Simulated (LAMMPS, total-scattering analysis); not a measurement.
# Bridging oxygens and Qⁿ classes in the glass 75 SiO₂ – 16 K₂O – 9 TiO₂, counted from its composition

An oxygen that joins two SiO₄ tetrahedra holds a silicate glass together; one that ends on a single tetrahedron leaves a break in the network. The proportion of the two bears on viscosity, chemical durability and the mobility of potassium. We ask how much of this the composition fixes, and whether a simulated melt-quenched glass agrees.

## Counting bonds

Let the cell hold $N_O$ oxygens and $T$ network formers. Only silicon is taken as a former, so titanium is placed with potassium among the modifiers. The first approximation is that every former has exactly four oxygen neighbours, which gives $4T$ former–oxygen bonds. The second is that every oxygen binds either two formers (bridging, BO) or one (non-bridging, NBO). Counting atoms and then bonds,

$$N_{BO}+N_{NBO}=N_O,\qquad 2N_{BO}+N_{NBO}=4T .$$

Twice the first equation less the second gives

$$N_{NBO}=2N_O-4T .$$

Pure silica, with $N_O=2T$, has no non-bridging oxygens, as it should. Each non-bridging oxygen takes up one corner of one tetrahedron, so the mean number of bridges a tetrahedron is

$$\bar n=4-\frac{N_{NBO}}{T}.$$

The second approximation can be lifted. Let $N_k$ be the number of oxygens bound to $k$ formers, with $k$ from 0 to 3. Then

$$N_0+N_1+N_2+N_3=N_O,\qquad N_1+2N_2+3N_3=4T,$$

and the same elimination yields

$$N_1+2N_0-N_3=2N_O-4T .$$

At fixed composition, each free oxygen ($k=0$) therefore removes two non-bridging ones: one becomes free and the other becomes a bridge.

## Spreading the bridges over the tetrahedra

A tetrahedron with $n$ bridging corners belongs to class $Q^n$. Under the two approximations above, the composition fixes the mean of $n$ but not its spread, for which we take two simple models.

**Random.** If each corner bridges independently with probability $p$,

$$Q^n=\binom4n p^n(1-p)^{4-n}.$$

Since $n\binom4n=4\binom3{n-1}$, the mean is

$$\bar n=\sum_{n=0}^{4} nQ^n=4p\sum_{m=0}^{3}\binom3m p^m(1-p)^{3-m}=4p ,$$

so $p=\bar n/4$ and $Q^4_{rand}=p^4$.

**Two-class.** If non-bridging oxygens avoid sharing a tetrahedron, only the two classes next to $\bar n$ occur. For $\bar n$ between 3 and 4, $3(1-Q^4)+4Q^4=\bar n$, hence $Q^4_{bin}=\bar n-3$.

## Counting constraints

An atom with $r$ bonds owns half of each bond length, $r/2$ constraints. Its $r$ bond directions need $2r$ angles, of which three describe rotation of the whole group, leaving $2r-3$ angular constraints for $r\ge2$. An atom with one bond has none. The totals are 7 for a tetrahedral atom, 2 for a bridging oxygen and ½ for a non-bridging one. A network is at the rigidity threshold when the mean $n_c$ equals the three degrees of freedom of an atom.

## The numbers

| quantity | symbol | value | unit | origin |
| --- | --- | --- | --- | --- |
| atoms of Si in the cell | $N_{Si}$ | 150 | – | from the composition of the simulated cell |
| atoms of O in the cell | $N_{O}$ | 368 | – | from the composition of the simulated cell |
| share of free oxygens | $f_0$ | 2.2 | % | computed [1] |
| share of oxygens with three formers | $f_3$ | 0 | % | computed [1] |

[1] Computed: LAMMPS, classical molecular dynamics, Morse and Coulomb pair potential with partial charges (Pedone and co-workers, 2006).

With $T=N_{Si}=150$,

$$N_{NBO}=2\times368-4\times150=136,\qquad N_{BO}=368-136=232 .$$

The non-bridging share is

$$f_{NBO}=100\times\frac{136}{368}=37.0\ \% .$$

For each tetrahedron,

$$\frac{N_{NBO}}{T}=\frac{136}{150}=0.907,\qquad \bar n=4-0.907=3.09 .$$

The two models then give

$$p=\frac{3.09}{4}=0.772,\qquad Q^4_{rand}=100\times0.772^4=35.5\ \%,$$

$$Q^4_{bin}=100\times(3.09-3)=9\ \% .$$

The constraint count over formers and oxygens is

$$n_c=\frac{7\times150+2\times232+136/2}{150+368}=3.05 .$$

This lies just above the threshold, but only if all angular constraints are intact. The Si–O–Si angle is soft and widely spread in silicate glasses. Dropping its constraint would lower $n_c$ by nearly one half, to well below three, so the count does not establish that the network is rigid.

## The simulated glass

The reference is a melt-quench run by classical molecular dynamics in LAMMPS, with a fitted Morse and Coulomb pair potential with partial charges (Pedone and co-workers, 2006). Neighbours are counted within cutoffs at the first minimum of each pair function.

Oxygens by number of formers bound, simulated glass (computed: LAMMPS, classical molecular dynamics, Morse and Coulomb pair potential with partial charges (Pedone and co-workers, 2006)):

| formers bound | share (%) |
| --- | --- |
| 0 | 2.20 |
| 1 | 32.3 |
| 2 | 65.5 |
| 3 or more | 0 |

Qⁿ classes over all tetrahedra, simulated glass (computed: LAMMPS, classical molecular dynamics, Morse and Coulomb pair potential with partial charges (Pedone and co-workers, 2006)):

| n | share (%) |
| --- | --- |
| 0 | 0 |
| 1 | 2.70 |
| 2 | 15.4 |
| 3 | 40.9 |
| 4 | 40.9 |

Dividing the extended bond count by $N_O$ and inserting the simulated shares of free oxygens and triclusters gives

$$f_1'=f_{NBO}-2f_0+f_3=37.0-2\times2.2+0=32.6\ \% .$$

| quantity | estimate | reference | unit | estimate less reference |
| --- | --- | --- | --- | --- |
| share of non-bridging oxygens | 37.0 | 32.3 (a) | % | +4.70 |
| the same with free oxygens and triclusters counted | 32.6 | 32.3 (a) | % | +0.30 |
| mean number of bridges | 3.09 | 3.20 (a) | – | −0.11 |
| share of Q4, random model | 35.5 | 40.9 (a) | % | −5.40 |
| share of Q4, two-class model | 9.00 | 40.9 (a) | % | −31.9 |

(a) Full calculation, as in [1].

## What the comparison shows

The simple count puts the non-bridging share 4.70 percentage points too high, and free oxygens account for almost all of it. The 0.30 points left correspond to about one bond in the whole cell, and the full calculation does contain a single five-coordinated silicon, which supplies it. This close agreement is not an independent prediction, because $f_0$ comes from the same run. It shows that silicon is four-coordinated almost throughout.

The free oxygens also explain the mean number of bridges. There are about eight of them, so about sixteen non-bridging corners are lost among 150 tetrahedra, which raises $\bar n$ by about 0.1, the size of the miss.

The random model's error in $Q^4$ has the same origin. Because $Q^4$ varies as $\bar n^4$, a mean 3 to 4 % too low makes $Q^4$ about 13 % too low, or some five percentage points. The simulated mean gives $p=3.20/4=0.80$ and $p^4\approx0.41$, in agreement with the run. The random law also requires $Q^3/Q^4=4(1-p)/p$, which is 1 at this $p$, and the table shows equal shares. In a cell of this size agreement to within a few percentage points is all that could be asked.

The two-class model fails for a different reason. Even with the simulated mean it gives only 20 % of $Q^4$, and it forbids the $Q^1$ and $Q^2$ tetrahedra, which together make up about 18 % of the simulated glass.

The simulation thus bears out the bond count once free oxygens are admitted, and it favours a random spread. That second finding belongs to the simulated glass: quenching at simulation rates freezes in the disorder of a hot melt, and a laboratory glass may well be more ordered.

The largest doubt about connectivity is the role of titanium, which the agreement above does not test, because count and analysis use the same convention. Titanium binds oxygen strongly and acts in part as a former; in the full calculation every titanium has four or five oxygen neighbours. An Si–O–Ti link is counted as non-bridging, and a "free" oxygen is free only of silicon. The composition puts 18 titanium atoms in the cell. Counted as a former with four bonds, each would remove four non-bridging oxygens from the simple count, and roughly half of the 136 would disappear; a fifth bond would remove one more. The count therefore describes the silicate part of the network and gives a lower bound on how connected the glass is.

## The next calculation

The next step is a much slower quench with the same potential, in a larger cell. At a fixed mean, more ordering should raise $Q^3$ and lower $Q^4$ and $Q^2$. The share of free oxygens should be followed as well, since any change in it shifts the mean itself.

Measured cost of a run of the study that this comes from (LAMMPS, dynamics of 20894 steps in all, K32Ti9Si75O184, 600 atoms): 47 s on 1 thread of AMD EPYC 9R45 (Zen 5), shared host.
